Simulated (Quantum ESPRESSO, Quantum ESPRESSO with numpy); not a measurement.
# SiC (4H polytype, cell built by hand): band edges, effective masses and transport, part 7 of 7

Wanted: the gap, valleys, effective masses and constant-relaxation-time transport of SiC (4H polytype, cell built by hand).

Quantum ESPRESSO 7.5; DFT PBEsol, scalar-relativistic, plane waves, GBRV ultrasoft pseudopotentials.

So far. Step 6 (Bands along a path): On this path the gap is indirect, 2.12 eV, with the valence top at Γ and the conduction bottom at M. The least direct gap is 3.25 eV. Step 7 (Effective masses): The refined gap is 2.119 eV, 114 meV under the value on the ground-state mesh, which misses an extremum.

## 8. Boltzmann transport at constant relaxation time

Boltzmann transport with one relaxation time: doping only moves the chemical potential, and τ drops out of the Seebeck and Hall coefficients.

This step: DFT PBEsol, scalar-relativistic, plane waves, GBRV ultrasoft pseudopotentials (Quantum ESPRESSO with numpy post-processing).

Numbers from this step:

* hole density-of-states mass at 300 K: 2.5 m_e, all valleys
* electron density-of-states mass at 300 K: 0.748 m_e, all valleys; rough where light
* gap used: 2.119 eV

Rigid bands, constant relaxation time; rows that the mesh does not resolve are left out; y agrees with x. Transport, by row, the first 40 of 48 rows:

```
T (K)  doping (cm^-3, + holes)  mu - E_VBM (eV)  S x (uV/K)  S z (uV/K)  sigma/tau x (1/(Ω m s))  sigma/tau z (1/(Ω m s))  kappa_e/tau x (W/(m K s))  kappa_e/tau z (W/(m K s))  S² sigma/tau x (W/(m K² s))  S² sigma/tau z (W/(m K² s))  R_H, B along z (cm³/C)  Lorenz number (1e-8 V²/K²)  conductivity mass (m_e)  minority/majority carriers  mean S with tau ~ 1/DOS (uV/K)
  300                 -1.00e21            2.424       -47.8       -31.1                  7.60e19                  4.33e19                    5.46e14                    2.91e14                      1.73e11                      4.20e10                -0.00465                        2.36                    0.433                    1.90e-42                           -18.7
  300                 -3.00e20            2.287       -89.5       -67.8                  2.22e19                  1.72e19                    1.58e14                    1.19e14                      1.78e11                      7.91e10                 -0.0164                        2.36                    0.412                    1.30e-39                           -35.8
  300                 -1.00e20            2.208        -128      -104.1                  7.17e18                  7.05e18                    5.49e13                    4.73e13                      1.18e11                      7.63e10                 -0.0522                        2.45                    0.395                    7.90e-38                           -53.7
  300                 -3.00e19             2.15      -193.2      -174.7                  2.18e18                  2.39e18                    1.56e13                    1.44e13                      8.13e10                      7.29e10                  -0.178                        2.25                    0.376                    2.60e-36                          -124.9
  300                 -1.00e19            2.112      -274.6      -257.9                  7.35e17                  8.31e17                    5.00e12                    4.74e12                      5.54e10                      5.53e10                  -0.537                        2.14                    0.367                    3.30e-35                            -207
  300                 -3.00e18            2.077      -373.4      -357.4                  2.22e17                  2.54e17                    1.48e12                    1.41e12                      3.09e10                      3.24e10                   -1.79                        2.09                    0.364                    4.20e-34                          -305.5
  300                 -1.00e18            2.047      -466.6      -450.8                  7.40e16                  8.49e16                    4.90e11                    4.70e11                      1.61e10                      1.73e10                   -5.38                        2.07                    0.363                    4.00e-33                          -398.6
  300                 -1.00e17            1.988      -664.4      -648.7                  7.40e15                  8.51e15                    4.89e10                    4.69e10                       3.27e9                       3.58e9                   -53.8                        2.07                    0.363                    4.00e-31                          -596.3
  300                  1.00e17           0.1783       808.8         817                  2.14e15                  1.98e15                    1.19e10                    1.32e10                       1.40e9                       1.32e9                    74.6                        1.97                     1.35                    4.10e-31                           771.3
  300                  1.00e18           0.1187       610.4       618.7                  2.14e16                  1.98e16                    1.19e11                    1.32e11                       7.99e9                       7.56e9                    7.46                        1.97                     1.35                    4.00e-33                             573
  300                  3.00e18           0.0901       515.8       524.3                  6.44e16                  5.93e16                    3.57e11                    3.97e11                      1.71e10                      1.63e10                    2.48                        1.97                     1.35                    4.50e-34                           478.5
  300                  1.00e19           0.0582       412.3       421.5                  2.15e17                  1.98e17                    1.20e12                    1.33e12                      3.66e10                      3.52e10                    0.74                        1.97                     1.34                    3.90e-35                           375.5
  300                  3.00e19           0.0277       318.3       329.5                  6.52e17                  5.98e17                    3.65e12                    4.01e12                      6.61e10                      6.49e10                   0.242                        1.98                     1.33                    4.00e-36                             283
  300                  1.00e20          -0.0109       217.6       233.6                  2.23e18                  2.06e18                    1.29e13                    1.37e13                      1.06e11                      1.12e11                  0.0689                        2.02                      1.3                    2.70e-37                           186.1
  300                  3.00e20          -0.0601       133.3       152.8                  7.00e18                  6.94e18                    4.32e13                    4.44e13                      1.24e11                      1.62e11                  0.0205                        2.08                     1.21                    1.30e-38                           106.9
  300                  1.00e21          -0.1547        68.3        69.9                  2.37e19                  2.82e19                    1.65e14                    1.76e14                      1.11e11                      1.38e11                 0.00564                        2.23                     1.12                    1.00e-40                            43.5
  600                 -1.00e21            2.412       -92.9       -56.5                  7.52e19                  3.97e19                    1.03e15                    4.49e14                      6.49e11                      1.27e11                -0.00464                        2.19                    0.445                    1.40e-21                           -40.6
  600                 -3.00e20            2.264      -156.4      -120.7                  2.24e19                  1.58e19                    3.07e14                    1.84e14                      5.47e11                      2.31e11                 -0.0161                         2.2                    0.419                    8.20e-20                           -75.6
  600                 -1.00e20            2.172      -225.3      -186.6                  7.35e18                  6.10e18                    1.06e14                    7.08e13                      3.73e11                      2.12e11                   -0.05                        2.27                    0.407                    1.50e-18                          -126.9
  600                 -3.00e19            2.095      -314.1      -275.4                  2.20e18                  1.97e18                    3.23e13                    2.23e13                      2.17e11                      1.49e11                  -0.169                        2.28                    0.399                    2.20e-17                          -212.2
  600                 -1.00e19            2.033      -403.6      -365.2                  7.33e17                  6.72e17                    1.08e13                    7.54e12                      1.19e11                      8.96e10                  -0.511                        2.27                    0.395                    2.20e-16                          -301.3
  600                 -3.00e18            1.968      -505.4      -467.1                  2.20e17                  2.03e17                    3.25e12                    2.27e12                      5.62e10                      4.44e10                   -1.71                        2.27                    0.394                    2.50e-15                            -403
  600                 -1.00e18            1.911      -599.5      -561.3                  7.33e16                  6.80e16                    1.08e12                    7.58e11                      2.64e10                      2.14e10                   -5.12                        2.27                    0.394                    2.30e-14                          -497.1
  600                 -1.00e17            1.792      -797.7      -759.5                  7.33e15                  6.80e15                    1.08e11                    7.58e10                       4.67e9                       3.92e9                   -51.2                        2.27                    0.394                    2.30e-12                          -695.2
  600                  1.00e17           0.4063       892.6       903.1                  2.30e15                  2.36e15                    2.60e10                    2.46e10                       1.83e9                       1.92e9                      63                        1.83                     1.21                    2.30e-12                           851.2
  600                  1.00e18           0.2872       694.2       704.7                  2.30e16                  2.36e16                    2.60e11                    2.46e11                      1.11e10                      1.17e10                     6.3                        1.83                     1.21                    2.30e-14                           652.8
  600                  3.00e18           0.2303       599.5       610.1                  6.91e16                  7.08e16                    7.80e11                    7.38e11                      2.48e10                      2.64e10                     2.1                        1.83                     1.21                    2.50e-15                           558.2
  600                  1.00e19           0.1675       495.9       506.4                  2.30e17                  2.36e17                    2.61e12                    2.46e12                      5.67e10                      6.06e10                   0.628                        1.84                     1.21                    2.30e-16                           454.7
  600                  3.00e19           0.1092       401.7         412                  6.92e17                  7.13e17                    7.86e12                    7.41e12                      1.12e11                      1.21e11                   0.208                        1.84                     1.21                    2.40e-17                           360.7
  600                  1.00e20           0.0416       299.6       309.1                  2.32e18                  2.41e18                    2.67e13                    2.50e13                      2.08e11                      2.31e11                  0.0616                        1.85                      1.2                    2.00e-18                           259.1
  600                  3.00e20            -0.03       209.9       216.1                  7.04e18                  7.54e18                    8.36e13                    7.73e13                      3.10e11                      3.52e11                  0.0199                        1.88                     1.17                    1.70e-19                           170.5
  600                  1.00e21          -0.1404       124.6         117                  2.37e19                  2.64e19                    3.01e14                    2.80e14                      3.68e11                      3.61e11                 0.00586                        1.99                     1.15                    5.90e-21                            87.1
  900                 -1.00e21            2.392      -128.9       -78.8                  7.42e19                  3.56e19                    1.41e15                    5.18e14                      1.23e12                      2.21e11                -0.00464                        2.01                     0.46                    1.90e-14                           -65.3
  900                 -3.00e20            2.229      -206.9      -158.5                  2.23e19                  1.40e19                    4.34e14                    2.00e14                      9.55e11                      3.51e11                 -0.0159                        2.02                    0.433                    5.20e-13                          -116.6
  900                 -1.00e20            2.117      -288.5      -238.8                  7.40e18                  5.19e18                    1.48e14                    7.45e13                      6.16e11                      2.96e11                 -0.0486                        2.06                    0.423                    6.50e-12                          -184.9
  900                 -3.00e19            2.014      -385.9      -335.6                  2.22e18                  1.63e18                    4.51e13                    2.34e13                      3.30e11                      1.84e11                  -0.163                        2.08                    0.418                    8.30e-11                          -277.6
  900                 -1.00e19            1.925      -478.5      -428.1                  7.39e17                  5.52e17                    1.51e13                    7.90e12                      1.69e11                      1.01e11                  -0.491                        2.09                    0.417                    7.80e-10                          -368.9
  900                 -3.00e18            1.831      -581.5        -531                  2.22e17                  1.66e17                    4.53e12                    2.38e12                      7.49e10                      4.69e10                   -1.64                        2.09                    0.416                     8.80e-9                          -471.4
  900                 -1.00e18            1.745      -675.9      -625.5                  7.38e16                  5.56e16                    1.51e12                    7.95e11                      3.37e10                      2.17e10                   -4.92                        2.09                    0.416                     7.90e-8                          -565.8
  900                 -1.00e17            1.566      -874.2      -823.8                  7.38e15                  5.56e15                    1.51e11                    7.97e10                       5.64e9                       3.77e9                   -49.2                        2.09                    0.416                     8.00e-6                            -764
```

Mean of the diagonal. Table of Seebeck coefficient by p-type doping:

```
p-type doping (cm^-3)  300 K (μV/K)  600 K (μV/K)  900 K (μV/K)
               1.0e17           812           896           944
               1.0e18           613           698           746
               3.0e18           519           603           651
               1.0e19           415           499           547
               3.0e19           322           405           453
               1.0e20           223           303           350
               3.0e20           140           212           257
               1.0e21          68.9           122           162
```

The density of states has structure finer than the step of the table below, so its rows give means over 0.2 eV, whole bins alone (the curve runs from -1.5 to 3.6 eV). Peaks (eV: height): 3.44: 2.85.

Table of density of states by energy, zero at the valence-band maximum; means over each step:

```
energy (eV)  density of states (states/eV/cell)
       -1.4                                3.95
       -1.2                                3.57
       -1.0                                2.77
       -0.8                                2.20
       -0.6                                1.76
       -0.4                                1.39
       -0.2                               0.904
        0.0                               0.208
        0.2                                   0
        0.4                                   0
        0.6                                   0
        0.8                                   0
        1.0                                   0
        1.2                                   0
        1.4                                   0
        1.6                                   0
        1.8                                   0
        2.0                                   0
        2.2                               0.133
        2.4                               0.503
        2.6                               0.912
        2.8                                1.02
        3.0                                1.11
        3.2                                1.50
        3.4                                2.44
```

Settings: bands on 18×18×6 points, 984 star functions (5 a point), sums on 120×120×33; no shift of the gap.

The thermal density-of-states mass of electrons, 0.75 mₑ, agrees with 0.75 mₑ from the curvature and the valley count.

## 9. Summary of results

```json
{
  "gap": "2.119 eV, indirect",
  "valence-band maximum": "Γ",
  "conduction-band minimum": "M",
  "electron masses (mₑ)": "0.275, 0.306, 0.556",
  "electron valleys": "3",
  "hole masses along [100], from the top branch down (mₑ)": "3.5, 0.31, 1.47",
  "hole masses along [001], from the top branch down (mₑ)": "1.61, 1.61, 0.202",
  "Seebeck coefficient at 300 K, n-type 1e19 cm⁻³ (x, y, z)": "-275, -275, -258 µV/K",
  "Seebeck coefficient at 300 K, p-type 1e19 cm⁻³ (x, y, z)": "412, 412, 422 µV/K"
}
```

SiC (4H polytype, cell built by hand) has an indirect gap of 2.12 eV at this level, from Γ to M, with conductivity masses of 0.34 mₑ (from the curvature) for electrons and 1.4 mₑ (thermal average) for holes. The conduction valley is anisotropic: its heaviest mass is 2.0 times its lightest. The valence top is 2-fold degenerate, so holes have several branches whose masses depend on direction. At 1e20 cm⁻³ and 300 K the power factor over τ is about equal for electrons and holes. Between 1e17 and 1e18 cm⁻³ the Seebeck coefficient of holes falls by 198 µV/K, the (k/e) ln 10 = 198 µV/K a decade of a non-degenerate gas. Semilocal functionals usually give gaps that are too small, and light masses that are too light along with them. The cell was built by hand with ideal stacking and relaxed free-standing, without a substrate.

Measured cost of this study's runs, whether or not they are used above (Quantum ESPRESSO's pw.x, PBEsol, SiC, 8 atoms, cutoff 45 Ry), all on 4 MPI ranks of Arm Neoverse V2, shared host:

| run | k-mesh | dense mesh | runs | wall time |
| --- | --- | --- | --- | --- |
| SCF | 6×6×2 | – | 1 | 5.3 s |
| cell relaxation | 9×9×4 | – | 1 | 53 s |
| SCF | 9×9×4 | – | 1 | 13 s |
| states at fixed density | 18×18×6 | 18×18×6 | 1 | 42 s |
| bands at fixed density | – | – | 2 | 21 to 41 s each |

Each time is that of one step. Some steps read the files of earlier runs, which need not all be listed here.

[Launcher and loader lines and one remark on files are left out of these logs.]

[Logs are printed without paths, hosts, clocks, repeated set-up lines and the standing remarks that a program may print on its own settings, such as how far it seeks lower states.]

[Hosts, paths, dates, database ids (printed as entryN), source tags and the programs' standing remarks are cut or masked in the printed files.]
